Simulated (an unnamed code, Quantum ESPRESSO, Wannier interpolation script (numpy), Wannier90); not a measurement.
# 1T CrSeTe monolayer: anomalous Hall and Nernst conductivities from Wannier functions, part 3 of 3

Wanted: a Wannier model of 1T CrSeTe monolayer with spin–orbit coupling, checked against the run, and its Hall response.

Quantum ESPRESSO and Wannier90; PBE with U = 1.75 eV on Cr, plane waves, spinors with spin–orbit coupling; Wannier interpolation.

So far. Step 4 (Self-consistent run): The run ends ferromagnetic, in the typed pattern.

**11. Berry-phase sums**

Level of this step: Wannier interpolation of PBE+U plane-wave DFT on spinors with spin-orbit coupling, PseudoDojo norm-conserving fully relativistic potentials; rigid bands, intrinsic parts; majority spin along the axis (Wannier interpolation script (numpy)).

The Berry curvature peaks sharply where spin–orbit coupling splits states near the Fermi energy, so the sum is repeated on finer meshes, and a temperature smooths the occupation step.

A script takes Wannier90's subspace and gauge as they are, with no iterations of its own, and reads the exact spin matrices. Pairs of states closer than 0.02 eV are damped in the spin and orbital sums (the key broadening serves the optics alone). Meshes are rounded to multiples of the Wannier mesh, and the results are averaged over the point group, which imposes its zeros and equalities. The cell holds 16.1 Å along the normal, vacuum included. Logs give S/cm of that cell; tables and results give the sheet's conductance, and components with a current or field along the normal have no meaning. The axis is that of the majority spin, which the programs print as a positive magnetization.

File berry.in:

```
seed = w
model = wannier90
reduce_mesh = true
fermi_energy = 0.79414
temperature = 300
threads = 4
electrons = 18
moments = -0.000 -0.000 2.986  0.000 -0.000 -0.229  0.000 -0.000 -0.126
meshes = 55 55 1  115 115 1  170 170 1
outer_window = -12.52 20.81
frozen_window = -12.52 3.79
broadening = 0.05
plane = -0.5 -0.5 -0.0  1 0 0  0 1 0
plane_points = 61
node_window = 0.2
node_mesh = 14
```

Command:

```bash
$ python berry.py berry.in
```

What it wrote:

```text
Wannier interpolation of Berry-phase quantities

 bands 94, functions 28, k-points 25 (5 5 1), neighbours 8
 states in the outer window: 80 to 93; frozen: 22 to 23
 subspace: Omega_I = 30.4499 A^2 [...]; least singular value of the projections 2.77e-01; [...]; share on the trial orbitals 0.9275
 total spread 44.2792 A^2
   n      centre (A)                     spread (A^2)
   1    0.0000    0.0000    7.3591     2.0421
   2    0.0000    0.0000    7.2867     2.2386
   3    0.0000    0.0000    8.2171     0.7603
   4    0.0000    0.0000    8.2102     1.3595
   5    0.0000   -0.0061    8.1971     0.7775
   6    0.0000   -0.0235    8.1580     1.0088
[...]
sums are averaged over 6 operations of the point group (3 with time reversal)
 Fermi level of the model for 18 electrons at 300 K: 0.8505 eV (+56 meV from the typed one)
 model ready after 1 s

 anomalous Hall conductivity at the Fermi level (S/cm)
   mesh            T = 0: yz          zx          xy    |  T: yz          zx          xy       seconds   points summed
   55   55    1          0.0         0.0        46.4  |         0.0         0.0        46.8       1.0      3025
  115  115    1          0.0         0.0        46.6  |         0.0         0.0        46.7       0.8      2500
  170  170    1          0.0         0.0        46.1  |         0.0         0.0        46.5       1.7      5250
 mesh 55 55 1: spin Hall z:xy x:yz y:zx      55.8       9.5       5.0; orbital     359.5      -9.3     198.4; Nernst   0.000   0.000   0.003
 mesh 115 115 1: spin Hall z:xy x:yz y:zx      55.4       9.6       5.0; orbital     358.8      -9.3     198.2; Nernst   0.000   0.000   0.009
 mesh 170 170 1: spin Hall z:xy x:yz y:zx      55.4       9.6       5.0; orbital     358.9      -9.3     198.3; Nernst   0.000   0.000   0.003
 largest part removed by the averaging on the shifted mesh 55 55 1 (noise of model and mesh): ahc 0, shc 0, ohc 3

 at the Fermi level, T = 300 K: states below 18.000, density of states 1.100 /eV a cell
 anomalous Nernst conductivity yz zx xy (A/(m K)):     0.000     0.000     0.003
 plasma energies xx yy zz (eV):    2.845    2.845    0.000
 spin moment of the model (muB):    0.000    0.000    2.752
 orbital moment about the atoms (muB):   0.0000   0.0000  -0.0124
 spin Hall conductivity ((hbar/e) S/cm); rows current, columns field
   x        13.6        0.0        0.0
             0.0      -13.6        9.6
             0.0       -5.0        0.0
   y         0.0      -13.6       -9.6
           -13.6        0.0        0.0
             5.0        0.0        0.0
   z         0.0       55.4        0.0
           -55.4        0.0        0.0
             0.0        0.0        0.0
 orbital (atom-centred) Hall conductivity ((hbar/e) S/cm); rows current, columns field
   x        61.6        0.0        0.0
             0.0      -61.6       -9.3
             0.0     -198.3        0.0
   y         0.0      -61.6        9.3
           -61.6        0.0        0.0
           198.3        0.0        0.0
   z         0.0      358.9        0.0
          -358.9        0.0        0.0
             0.0        0.0        0.0
 Berry curvature dipole D_ab:   0.0000   0.0040   0.0000  -0.0040   0.0000   0.0000   0.0000   0.0000   0.0000

[...]
curvature map on 61 x 61 points: largest |Omega| x y z (A^2)        2.5        2.9       10.3

 touching points of neighbouring bands within 0.2 eV: 0 found (0 s; the search isn't exhaustive)
    k (fractional)              lower band  E-EF (eV)  Chern number

 done after 6 s
```

The job ended after 6.7 s (4 threads of Intel Xeon Platinum 8375C at 2.90GHz (Ice Lake), shared host; peak memory 0.19 GiB; 19 s of CPU time).

Counting electrons on the dense mesh moves the Fermi energy by +56 meV from the typed one; the mesh and smearing of the self-consistent run and the miss of the model all enter. All sums of the script use the moved value.

The model follows the run's bands within 1.5 eV of the Fermi energy to 17 meV r.m.s. and 61 meV at worst, inside the 50 and 400 meV that were set as limits.

On the meshes from coarse to fine the Hall conductance at 300 K reads 0.194, 0.194 and 0.193 e²/h. The last step changes it by under 1 %, so at the Fermi energy the sum has settled for this model.

On the meshes from coarse to fine the spin Hall component z:xy at 300 K reads 0.232, 0.230 and 0.230 (hbar/e) e²/h. The last step changes it by under 1 %, so at the Fermi energy the sum has settled for this model.

T = 300 K, mesh [170, 170, 1]. The anomalous Hall conductivity, xy by shift of the Fermi energy, zero at the neutral filling:

| shift of the Fermi energy (eV) | anomalous Hall conductivity, xy (e²/h) |
| --- | --- |
| -1.50 | 1.72 |
| -1.40 | -0.823 |
| -1.30 | -1.66 |
| -1.20 | -1.29 |
| -1.10 | -1.25 |
| -1.00 | -0.505 |
| -0.90 | -0.318 |
| -0.80 | 0.206 |
| -0.65 | 0.427 |
| -0.55 | 0.334 |
| -0.45 | 0.206 |
| -0.35 | 0.145 |
| -0.25 | 0.192 |
| -0.15 | 0.259 |
| -0.05 | 0.195 |
| 0.00 | 0.193 |
| 0.05 | 0.193 |
| 0.15 | 0.194 |
| 0.25 | 0.197 |
| 0.35 | 0.205 |
| 0.45 | 0.22 |
| 0.55 | 0.244 |
| 0.65 | 0.277 |
| 0.80 | 0.332 |
| 0.90 | 0.363 |
| 1.00 | 0.352 |
| 1.10 | 0.267 |
| 1.20 | 0.223 |
| 1.30 | 0.094 |
| 1.40 | -0.119 |
| 1.50 | -0.293 |

Bands and moments of 0 K. Anomalous Nernst conductivity, xy against T:

| T (K) | anomalous Nernst conductivity, xy (nA/K) |
| --- | --- |
| 50 | -0.005 |
| 100 | -0.005 |
| 150 | -0.005 |
| 200 | -0.003 |
| 300 | 0.005 |
| 400 | 0.023 |
| 500 | 0.04 |

T = 300 K, mesh [170, 170, 1]. Table of spin Hall conductivity, z:xy by shift of the Fermi energy, zero at the neutral filling:

shift of the Fermi energy (eV), spin Hall conductivity, z:xy ((hbar/e) e²/h) and a bar from the least value:
```
    -1.50     -0.517 
    -1.40     -0.421 ##
    -1.35     -0.180 #########
    -1.25     -0.106 ##########
    -1.20      0.105 ################
    -1.10      0.599 ############################
    -1.00      0.372 ######################
    -0.95      0.392 #######################
    -0.85      0.562 ###########################
    -0.75      0.642 #############################
    -0.70      0.672 ##############################
    -0.60      0.618 #############################
    -0.55      0.547 ###########################
    -0.45      0.408 #######################
    -0.35      0.313 #####################
    -0.30      0.274 ####################
    -0.20      0.225 ###################
    -0.10      0.226 ###################
    -0.05      0.228 ###################
     0.00      0.230 ###################
     0.05      0.233 ###################
     0.10      0.238 ###################
     0.20      0.250 ###################
     0.30      0.263 ####################
     0.35      0.270 ####################
     0.45      0.281 ####################
     0.55      0.288 ####################
     0.60      0.290 ####################
     0.70      0.288 ####################
     0.75      0.286 ####################
     0.85      0.279 ####################
     0.95      0.274 ####################
     1.00      0.278 ####################
     1.10      0.298 #####################
     1.20      0.271 ####################
     1.25      0.264 ####################
     1.35      0.257 ####################
     1.40      0.272 ####################
     1.50      0.271 ####################
```

The orbital current is built from atom-centred L of all projected shells; its size, and at times its sign, hang on that choice and on the model.

T = 300 K, mesh [170, 170, 1]. Table of orbital Hall conductivity, z:xy by shift of the Fermi energy, zero at the neutral filling:

```csv
shift of the Fermi energy (eV),"orbital Hall conductivity, z:xy ((hbar/e) e²/h)"
-1.50,-0.194
-1.40,0.272
-1.30,1.37
-1.20,2.44
-1.10,3.05
-1.00,1.70
-0.90,1.74
-0.80,1.79
-0.65,1.85
-0.55,1.97
-0.45,2.02
-0.35,1.92
-0.25,1.64
-0.15,1.61
-0.05,1.54
0.00,1.49
0.05,1.44
0.15,1.35
0.25,1.25
0.35,1.15
0.45,1.03
0.55,0.907
0.65,0.76
0.80,0.488
0.90,0.259
1.00,-0.006
1.10,-0.293
1.20,-0.592
1.30,-0.848
1.40,-0.819
1.50,-0.614
```

Sign(Ω) log10(1 + |Ω|/Å²), Ω along z of the filled states over k along [1.0, 0.0, 0.0] and k along [0.0, 1.0, 0.0].

Ten even steps from '0' (-0.87) to '9' (0.72), each cell a mean:
```
566677888877665443322222223344
445666665666665443322111112234
344566554455555443322111111223
334656666666666554322111111122
234655667788766556432211111112
235765456898876546664221111112
236777434410024334777532211122
235777301100100111267753222222
334677300024333310015765433333
444665321035545552012456644444
444554443114555555312455554444
555556666402445554311566665555
666666667830134554310387665666
777776566894002455410098765677
888887755679731121101399764578
888888875467775310012577764478
888888887656666431002456665578
888888888876666544555445665678
888888888877656556777765566667
788888888887665566667766655567
677888888887665444444443444456
567788888887665443322222233445
```
Columns: k along [1.0, 0.0, 0.0] from -0.5 to 0.5; rows upwards: k along [0.0, 1.0, 0.0] from -0.5 to 0.5.

**12. Spin Hall conductivity by postw90**

postw90 gives one component by its own formula, as a check of size and sign.

File w.win:

```
(the same file with)
berry = true
berry_task = shc
shc_method = qiao
berry_kmesh = 50 50 1
shc_alpha = 1
shc_beta = 2
shc_gamma = 3
kubo_adpt_smr = false
kubo_smr_fixed_en_width = 0.05
fermi_energy_min = -0.2059
fermi_energy_max = 1.7941
fermi_energy_step = 0.1
```

Command:

```bash
$ OMP_NUM_THREADS=1 mpirun -n 4 postw90.x w > shc.out
```

What it wrote:

```text
[excerpt: banners, tables of k-points and intermediate centres left out]
                                    SYSTEM
                                    ------
                              Lattice Vectors (Ang)
                    a_1     3.557445   0.000000   0.000000
                    a_2    -1.778723   3.080838   0.000000
                    a_3     0.000000   0.000000  16.080000
                   Unit Cell Volume:     176.23540  (Ang^3)
                        Reciprocal-Space Vectors (Ang^-1)
                    b_1     1.766207   1.019720  -0.000000
                    b_2     0.000000   2.039440   0.000000
                    b_3     0.000000  -0.000000   0.390745
 *----------------------------------------------------------------------------*
 |   Site       Fractional Coordinate          Cartesian Coordinate (Ang)     |
 +----------------------------------------------------------------------------+
 | cr   1   0.00000   0.00000   0.51148   |    0.00000   0.00000   8.22459    |
 | se   1   0.33333   0.66667   0.59763   |   -0.00000   2.05389   9.60983    |
 | te   1   0.66667   0.33333   0.39089   |    1.77872   1.02695   6.28559    |
 *----------------------------------------------------------------------------*
 *-------------------------------- POSTW90 -----------------------------------*
 |  Number of Wannier Functions               :                28             |
 |  Number of electrons per state             :                 1             |
 |  Scissor shift applied to conduction bands :             0.000             |
 |  Number of valence bands                   :       not defined             |
 |  Fermi energy     :      21 steps from   -0.206 to    1.794 eV             |
 |  Output verbosity (1=low, 5=high)          :                 1             |
[... cut ...]
 | Completeness relation is fully satisfied [Eq. (B1), PRB 56, 12847 (1997)]  |
 +----------------------------------------------------------------------------+
 |                  b_k Vectors (Ang^-1) and Weights (Ang^2)                  |
 |                  ----------------------------------------                  |
 |            No.         b_k(x)      b_k(y)      b_k(z)        w_b           |
 |            ---        --------------------------------     --------        |
 +----------------------------------------------------------------------------+
 |                           b_k Directions (Ang^-1)                          |
 |                           -----------------------                          |
 |            No.           x           y           z                         |
 |            ---        --------------------------------                     |
 +----------------------------------------------------------------------------+
 Reading restart information from file w.chk :
 written on   at 23:22:45 ... done
 Reading overlaps from w.mmn in get_AA_R
 Computed and read Wannier centres different. This can happen for guiding_centres=T
 Reading spin matrices from w.spn in get_SS_R : Created
 Reading spin matrices from w.spn in get_SHC_R : Created
 Reading overlaps from w.mmn in get_SHC_R
 Properties calculated in module  b e r r y
   * Spin Hall Conductivity
     Qiao's SHC (Phys.Rev.B 98.214402)
     Fermi energy scan
 Calculation started
   k-points       wall      diff
 Interpolation grid: 50 50 1
 Using fixed smearing
       fixed smearing width    0.050 eV
 Output data files related to Spin Hall conductivity:
   * w-shc-fermiscan.dat
 All done: postw90 exiting
```

T = 0 K, mesh [50, 50, 1]. Table of spin Hall conductivity, z:xy by shift of the Fermi energy, zero at the Fermi energy typed for the model:

| shift of the Fermi energy (eV) | spin Hall conductivity, z:xy ((hbar/e) e²/h) |
| --- | --- |
| -1.000 | 0.342 |
| -0.900 | 0.357 |
| -0.800 | 0.578 |
| -0.700 | 0.646 |
| -0.600 | 0.659 |
| -0.500 | 0.561 |
| -0.400 | 0.412 |
| -0.300 | 0.3 |
| -0.200 | 0.25 |
| -0.100 | 0.231 |
| 0.000 | 0.214 |
| 0.100 | 0.232 |
| 0.200 | 0.237 |
| 0.300 | 0.244 |
| 0.400 | 0.273 |
| 0.500 | 0.266 |
| 0.600 | 0.279 |
| 0.700 | 0.275 |
| 0.800 | 0.258 |
| 0.900 | 0.266 |
| 1.000 | 0.274 |

The scan is centred on the Fermi energy typed for the model. At zero temperature and on this coarse mesh it is a rough check: at zero shift it gives 0.214 against 0.230 from the script's dense sum, whose Fermi energy is moved by +56 meV.

**13. Size in conductance quanta**

The log gives 46.5 S/cm for a cell 16.08 Å high. A sheet's conductance is that value times the height: 46.5 S/cm × 16.08×10⁻⁸ cm = 0.748×10⁻⁵ S. One quantum is e²/h = 3.874×10⁻⁵ S, so the sheet carries 0.193 e²/h, whatever the vacuum.

**14. Results**

| Property | Result |
| --- | --- |
| state | ferromagnetic |
| anomalous Hall conductivity at 300 K, σ_xy | 0.193 e²/h |
| anomalous Nernst conductivity at 300 K, α_xy | 0.004 nA/K |
| spin Hall conductivity z:xy (spin:current,field) at 300 K | 0.23 (hbar/e) e²/h |
| Wannier functions | 28, miss along the path 17 meV r.m.s. near the Fermi energy |

At 300 K the intrinsic Hall conductivity of the sheet is 0.193 e²/h. The spin Hall conductivity z:xy is 0.23 (hbar/e) e²/h. Within ±1.0 eV this spin Hall component is largest in size, about 0.67, with the Fermi energy shifted by -0.70 eV; away from zero shift the mesh wasn't checked. A shift of the Fermi energy by ±0.1 eV moves the largest component between 0.193 and 0.209 e²/h. The curvature on the map reaches about 10 Å². In the results only the spin Hall component with the spin along the moments is given; where spin–orbit splittings are small, it also hangs on the damping of close pairs (0.02 eV here). Only the intrinsic part is computed; wherever there are carriers, scattering adds side-jump and skew parts of either sign. The typed magnetic state was kept; it was not shown to be the lowest, and a real sample may order otherwise.

[Logs and program files are shortened in this print: banners, set-up blocks, solver, clock and traceback lines can be left out without a mark of their own.]

[Logs are printed without paths, hosts, clocks, repeated set-up lines and the standing remarks that a program may print on its own settings, such as how far it seeks lower states.]

[Hosts, paths, dates, database ids (printed as entryN), source tags and the programs' standing remarks are cut or masked in the printed files.]

[Where a cell is said to come from a database of computed structures, the database is the Materials Project.]

[Lattice constants of own cells that a recipe calls measured were typed without a cited source.]

[This study's Quantum ESPRESSO runs used version 7.5.]
